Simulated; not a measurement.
# SiC/TaC: a contact from a semiconductor to a metal, part 2 of 6

Aim: where the metal's Fermi level sits in the semiconductor's gap in SiC/TaC, and what the stack passes. The semiconductor is SiC zinc blende(111), undoped, with its far face capped by hydrogen, and the metal is TaC rock salt(111), with SiC wurtzite(0001) between them (whole bilayers). After relaxation the nearest pair at the metal is Ta–C at 2.69 Å, along the normal. The common net has a side of 3.097 Å, which strains the semiconductor by +0.0 %, the layer between by +0.2 % and the metal by -2.2 %, against typed lattice constants near PBE's. The first steps treat the bulk crystals alone.

PBE DFT, plane waves, PAW files (the session's first sound run).

So far. Step 2 (The strained electrode, electrode SiC zinc blende(111)): Little changed from the start: no atom moved by 0.005 Å and no cell edge by 0.1 %. Step 3 (The strained electrode, electrode TaC rock salt(111)): Little changed from the start: no atom moved by 0.005 Å and no cell edge by 0.1 %.

### Step 4. Relaxing the interfaces

System of this step: SiC/TaC. The cell holds 20 atoms: 9 C, 7 Si, 3 Ta and 1 H. Cell: a = 3.097 Å, b = 3.097 Å, c = 39.312 Å, α = 90.0°, β = 90.0°, γ = 120.0°. Vacuum lies along c.

The bonds at the contact set its dipole, and with it the barrier heights, so the interface is relaxed first in a short slab. The dipole correction removes the field between the unlike outer faces.

input.yaml

```yaml
crystal:
  lattice:
    - [3.097, 0.0, 0.0]
    - [-1.5485, 2.6820806755, 0.0]
    - [0.0, 0.0, 39.3116892346]
  atoms:
    - { symbol: C, position: [0.0, 0.0, 0.2035018122] }
    - { symbol: Si, position: [0.33333333, 0.66666667, 0.2195839701] }
    - { symbol: C, position: [0.33333333, 0.66666667, 0.2678304436] }
    - { symbol: Si, position: [0.66666667, 0.33333333, 0.2839126015] }
    - { symbol: C, position: [0.66666667, 0.33333333, 0.332159075] }
    - { symbol: Si, position: [0.0, 0.0, 0.3482412329] }
    - { symbol: C, position: [0.0, 0.0, 0.3970816678] }
    - { symbol: Si, position: [0.33333333, 0.66666667, 0.4129197332] }
    - { symbol: C, position: [0.33333333, 0.66666667, 0.4614640473] }
    - { symbol: Si, position: [0.0, 0.0, 0.4773021127] }
    - { symbol: C, position: [0.0, 0.0, 0.5258464269] }
    - { symbol: Si, position: [0.33333333, 0.66666667, 0.5416844923] }
    - { symbol: C, position: [0.33333333, 0.66666667, 0.5902288064] }
    - { symbol: Si, position: [0.0, 0.0, 0.6060668718] }
    - { symbol: Ta, position: [0.33333333, 0.66666667, 0.6628475224] }
    - { symbol: C, position: [0.66666667, 0.33333333, 0.6962601887] }
    - { symbol: Ta, position: [0.0, 0.0, 0.7296728551] }
    - { symbol: C, position: [0.33333333, 0.66666667, 0.7630855214] }
    - { symbol: Ta, position: [0.66666667, 0.33333333, 0.7964981878] }
    - { symbol: H, position: [0.0, 0.0, 0.175520313] }
kpoints:
  mp_grid: { grid: [8, 8, 1] }
scf:
  occupations: { method: fermi_dirac, width: 0.1 }
  max_iter: 150
hamiltonian:
  xc: pbe
efield:
  axis: 3
  dipole_correction: true
relax:
  f_tol: 0.04
  max_steps: 60
output:
  forces: true
```

Launch:

```
> dft run input.yaml --threads 4 --pin off --max-ram 16384MiB --backend cpu --events-out ev --progress --plain --runs-dir out
```

Numbers of over 12 decimals in the logs are rounded to 6 here.

Output:

```text
[...]
Crystal: 20 atoms, lattice volume = 326.539 Å³
Basis set: ecut = 420 eV, 6371 PW (Γ), exchange–correlation on 48×48×540 points (8 copies of the dense FFT grid, shifted against one another)
Bands: 72, of which v1, the nominal top of the filled ones, is band 52 counted from 1 (51 counted from 0)
Symmetry: 6 space group operations
[...]
k-points: 10 of 64 (time reversal used)
[...]
SCF iter   1: F=—  HF=-36525.799268 eV  |F-HF|=—  |Δ(HF+E_count)|=         —  Δρ=5.20e-3  dr2=2.07e0  ethr=1.77e-3  p=-0.140 e·Å  D=-7.75e-2 V/Å  ΔV_dip=3.05 eV  dr2_dipole=3.98e-1  V_vac-E_F(+/−)=5.20/2.18 eV  ⟨swp⟩=9.9  Hψ=4368  notcnv=0  defer=16
efield: sawtooth ramp at fractional position 0.9360 (placed from the atoms, in the widest stretch of the axis that holds none; the zero of the levels goes with the place), width 0.1000; the density the first Hamiltonian is built on has a dipole p = -0.140 e·Å; the dipole correction subtracts the counter field D = -7.75e-2 V/Å, which shifts the + side's vacuum level by +3.05 eV against the − side's; the planar-averaged density in the ramp window peaks in size at 1.5e-4 e/Å³
[...]
SCF iter   2: F=—  HF=-36526.037668 eV  |F-HF|=—  |Δ(HF+E_count)|=   2.38e-1  Δρ=8.51e-3  dr2=8.20e0  ethr=1.77e-3  p=-0.026 e·Å  D=-1.42e-2 V/Å  ΔV_dip=0.56 eV  dr2_dipole=2.43e0  V_vac-E_F(+/−)=4.98/4.43 eV  ⟨swp⟩=4.0  Hψ=1292  notcnv=0  defer=52  recentre
[...]
SCF iter   8: F=-36525.710577 eV  HF=-36525.710596 eV  |F-HF|=1.87e-5  |Δ(HF+E_count)|=   3.75e-6  Δρ=2.55e-5  dr2=1.48e-5  ethr=3.85e-8  p=-0.112 e·Å  D=-6.20e-2 V/Å  ΔV_dip=2.44 eV  dr2_dipole=8.87e-6  V_vac-E_F(+/−)=4.89/2.46 eV  ⟨swp⟩=4.9  Hψ=2267  notcnv=0
WARN: efield: at this solve's end the planar-averaged density reaches 5.43e-5 e/Å³ inside the ramp window [0.9106, 0.0614] (bound 1e-5 e/Å³); the window's nearer edge stands 4.48 Å from this solve's nearest atom along the axis. Its work functions, free energy, forces, stress, dipole, levels and responses can be off, and this figure does not tell by how much. A short vacuum, a low `basis.ecutwfc` or `basis.ecutrho_ratio` and negative occupations (`scf.occupations.method`) can put density there. See the manual's quickstart, § The vacuum guard
SCF 1 converged in 8 iterations: F = -36525.710577 eV  dr2 = 1.48e-5
[...]
relax step   1: F+E_penalty+E_count = -36525.71057693 eV  Δ(F+E_penalty+E_count) = +0.000e0 eV  max|allowed force component| = 1.497e0 eV/Å  Δτ_max = 0.0000 Å  (8 SCF iters, dr2 threshold 4.00e-5 eV, accepted)
[...]
SCF iter   1: F=—  HF=-36525.970783 eV  |F-HF|=—  |Δ(HF+E_count)|=         —  Δρ=9.01e-3  dr2=1.90e0  ethr=1.90e-3  p=-0.112 e·Å  D=-6.20e-2 V/Å  ΔV_dip=2.44 eV  dr2_dipole=2.55e-1  V_vac-E_F(+/−)=4.89/2.46 eV  ⟨swp⟩=1.0  Hψ=2772  notcnv=0  defer=35
efield: sawtooth ramp at fractional position 0.9360 (handed on by an earlier solve), width 0.1000; the density the first Hamiltonian is built on has a dipole p = -0.112 e·Å; the dipole correction subtracts the counter field D = -6.20e-2 V/Å, which shifts the + side's vacuum level by +2.44 eV against the − side's; the planar-averaged density in the ramp window peaks in size at 3.5e-5 e/Å³
[...]
SCF iter   2: F=—  HF=-36526.030407 eV  |F-HF|=—  |Δ(HF+E_count)|=   5.96e-2  Δρ=8.32e-3  dr2=1.12e0  ethr=1.83e-3  p=-0.151 e·Å  D=-8.39e-2 V/Å  ΔV_dip=3.30 eV  dr2_dipole=1.82e-3  V_vac-E_F(+/−)=4.66/1.36 eV  ⟨swp⟩=5.1  Hψ=1982  notcnv=1  defer=44
[...]
SCF iter   7: F=-36525.866752 eV  HF=-36525.866766 eV  |F-HF|=1.36e-5  |Δ(HF+E_count)|=   4.23e-5  Δρ=4.86e-5  dr2=2.77e-5  ethr=7.60e-8  p=-0.114 e·Å  D=-6.34e-2 V/Å  ΔV_dip=2.49 eV  dr2_dipole=1.17e-6  V_vac-E_F(+/−)=4.79/2.30 eV  ⟨swp⟩=5.2  Hψ=2440  notcnv=0
[...]
SCF 2 converged in 7 iterations: F = -36525.866752 eV  dr2 = 2.77e-5
relax step   2: F+E_penalty+E_count = -36525.86675234 eV  Δ(F+E_penalty+E_count) = -1.562e-1 eV  max|allowed force component| = 6.010e-1 eV/Å  Δτ_max = 0.1983 Å  (7 SCF iters, dr2 threshold 1.00e-4 eV, accepted)
[...]
SCF iter   6: F=-36525.889708 eV  HF=-36525.889708 eV  |F-HF|=3.16e-7  |Δ(HF+E_count)|=   1.74e-6  Δρ=2.45e-5  dr2=3.94e-6  ethr=2.17e-8  p=-0.116 e·Å  D=-6.45e-2 V/Å  ΔV_dip=2.53 eV  dr2_dipole=7.94e-8  V_vac-E_F(+/−)=4.81/2.28 eV  ⟨swp⟩=5.1  Hψ=2559  notcnv=0
[...]
SCF 3 converged in 6 iterations: F = -36525.889708 eV  dr2 = 3.94e-6
relax step   3: F+E_penalty+E_count = -36525.88970779 eV  Δ(F+E_penalty+E_count) = -2.296e-2 eV  max|allowed force component| = 1.446e-1 eV/Å  Δτ_max = 0.0597 Å  (6 SCF iters, dr2 threshold 2.26e-5 eV, accepted)
[...]
relax step   4: F+E_penalty+E_count = -36525.89207075 eV  Δ(F+E_penalty+E_count) = -2.363e-3 eV  max|allowed force component| = 4.452e-2 eV/Å  Δτ_max = 0.0253 Å  (9 SCF iters, accepted)
SCF iter   1: F=—  HF=-36525.892335 eV  |F-HF|=—  |Δ(HF+E_count)|=         —  Δρ=3.85e-4  dr2=1.54e-3  ethr=1.02e-5  p=-0.117 e·Å  D=-6.46e-2 V/Å  ΔV_dip=2.54 eV  dr2_dipole=2.99e-4  V_vac-E_F(+/−)=4.81/2.28 eV  ⟨swp⟩=2.4  Hψ=1284  notcnv=0  defer=49
[...]
SCF iter   6: F=-36525.892192 eV  HF=-36525.892192 eV  |F-HF|=2.24e-8  |Δ(HF+E_count)|=   5.65e-8  Δρ=2.67e-6  dr2=2.52e-8  ethr=9.62e-11  p=-0.116 e·Å  D=-6.45e-2 V/Å  ΔV_dip=2.54 eV  dr2_dipole=4.75e-10  V_vac-E_F(+/−)=4.82/2.28 eV  ⟨swp⟩=4.0  Hψ=3080  notcnv=0
[...]
SCF 5 converged in 6 iterations: F = -36525.892192 eV  dr2 = 2.52e-8
relax step   5: F+E_penalty+E_count = -36525.89219204 eV  Δ(F+E_penalty+E_count) = -1.213e-4 eV  max|allowed force component| = 5.725e-3 eV/Å  Δτ_max = 0.0048 Å  (6 SCF iters, accepted)
SCF converged after 6 iterations
Free energy (F): -36525.892192 eV
[...]
Internal energy: -36525.812110 eV  (E = F + TS)
E sigma→0 (E₀):  -36525.852151 eV
Entropy (-TS):   -0.080082 eV (-4.004 meV/atom)
Fermi energy:    7.626909 eV
Dipole field:    D = -0.064528 V/Å  (p = -0.116445 e·Å, saw-weighted, corrected)
Work function:   Φ+ = 4.8157 eV   Φ− = 2.2795 eV
Levels:          The Fermi level and band energies are counted from a zero that moves with the ramp; work functions are not
Vacuum region:   at the solve's end the planar-averaged density reaches 3.00e-5 e/Å³ inside the ramp window [0.9106, 0.0614] (bound 1e-5 e/Å³)
[...]
--- Forces (eV/Å), atoms counted from 1 ---
  atom   1  C     -0.00000000     0.00000000     0.00058291
  atom   2  Si     0.00000000    -0.00000000    -0.00014786
  atom   3  C     -0.00000000     0.00000000     0.00160054
  atom   4  Si     0.00000000    -0.00000000    -0.00164387
  atom   5  C     -0.00000000     0.00000000    -0.00104139
  atom   6  Si     0.00000000    -0.00000000     0.00249046
  atom   7  C     -0.00000000     0.00000000    -0.00565129
  atom   8  Si     0.00000000    -0.00000000     0.00572379
  atom   9  C      0.00000000    -0.00000000    -0.00058368
  atom  10  Si    -0.00000000     0.00000000     0.00052977
  atom  11  C     -0.00000000     0.00000000     0.00120766
  atom  12  Si     0.00000000    -0.00000000    -0.00152585
  atom  13  C      0.00000000    -0.00000000    -0.00032491
  atom  14  Si    -0.00000000     0.00000000     0.00206649
  atom  15  Ta    -0.00000000     0.00000000    -0.00282891
  atom  16  C      0.00000000    -0.00000000     0.00426528
  atom  17  Ta    -0.00000000     0.00000000    -0.00121995
  atom  18  C     -0.00000000     0.00000000    -0.00322202
  atom  19  Ta     0.00000000    -0.00000000    -0.00007179
  atom  20  H      0.00000000    -0.00000000    -0.00023713
  max |Σ_I F_I| component: 3.18e-5 eV/Å
--- Relaxed structure (5 steps of the walk, 5 accepted, 0 SCFs on fresh bases) ---
  F+E_penalty+E_count = -36525.89219204 eV   max|allowed force component| = 5.725e-3 eV/Å
  atoms:
    - { symbol: C, position: [3.8089245852110904e-17, -4.2188475233540944e-17, 0.205805] }
    - { symbol: Si, position: [0.333333, 0.666667, 0.220959] }
    - { symbol: C, position: [0.333333, 0.666667, 0.269192] }
    - { symbol: Si, position: [0.666667, 0.333333, 0.285224] }
    - { symbol: C, position: [0.666667, 0.333333, 0.333540] }
    - { symbol: Si, position: [3.756316692924847e-17, -4.2188475233540944e-17, 0.349424] }
    - { symbol: C, position: [3.736198434365866e-17, -4.218847523354096e-17, 0.397836] }
    - { symbol: Si, position: [0.333333, 0.666667, 0.413767] }
    - { symbol: C, position: [0.333333, 0.666667, 0.462361] }
    - { symbol: Si, position: [3.74646280945885e-17, -4.218847523354094e-17, 0.478275] }
    - { symbol: C, position: [3.748872919563248e-17, -4.218847523354094e-17, 0.526871] }
    - { symbol: Si, position: [0.333333, 0.666667, 0.542748] }
    - { symbol: C, position: [0.333333, 0.666667, 0.591126] }
    - { symbol: Si, position: [3.7636278752193956e-17, -4.218847523354085e-17, 0.607406] }
    - { symbol: Ta, position: [0.333333, 0.666667, 0.659677] }
    - { symbol: C, position: [0.666667, 0.333333, 0.692521] }
    - { symbol: Ta, position: [3.5639369127920316e-17, -4.2188475233536396e-17, 0.726761] }
    - { symbol: C, position: [0.333333, 0.666667, 0.760025] }
    - { symbol: Ta, position: [0.666667, 0.333333, 0.790519] }
    - { symbol: H, position: [3.801732211072609e-17, -4.2188475233540957e-17, 0.177670] }
```

Elapsed: 22 s, on 4 threads of Arm Neoverse V2, shared host; peak memory 0.87 GiB.

Relaxation path:

| step | energy less that of the first step (eV) | largest force component (eV/Å) |
| --- | --- | --- |
| 1 | 0.0000 | 1.4973 |
| 2 | -0.1562 | 0.6010 |
| 3 | -0.1791 | 0.1446 |
| 4 | -0.1815 | 0.0445 |
| 5 | -0.1816 | 0.0057 |

The run keeps the 6 symmetry operations that it works with, so distortions that break them were not tested.

The atoms that moved most (Å):

| atom | dx | dy | dz | length |
| --- | --- | --- | --- | --- |
| Ta19 | 0.000 | 0.000 | -0.235 | 0.235 |
| C16 | 0.000 | 0.000 | -0.147 | 0.147 |
| Ta15 | 0.000 | 0.000 | -0.125 | 0.125 |
| C18 | 0.000 | 0.000 | -0.120 | 0.120 |
| Ta17 | 0.000 | 0.000 | -0.114 | 0.114 |
| C1 | 0.000 | 0.000 | 0.091 | 0.091 |
| H20 | 0.000 | 0.000 | 0.085 | 0.085 |
| C5 | 0.000 | 0.000 | 0.054 | 0.054 |

Numbers from this step:

| Property | Result |
| --- | --- |
| free energy | -36525.8922 eV |
| Fermi energy | 7.627 eV |

The largest force component on a free atom ends at 0.0057 eV/Å. At one or more of this run's solves the program warned of density in the dipole ramp over its bound, where dipole, forces and levels can be off.

(Continued in part 3 of 6.)

[Logs are printed without paths, hosts, clocks, repeated set-up lines and the standing remarks that a program may print on its own settings, such as how far it seeks lower states.]

[Hosts, paths, dates, database ids (printed as entryN), source tags and the programs' standing remarks are cut or masked in the printed files.]
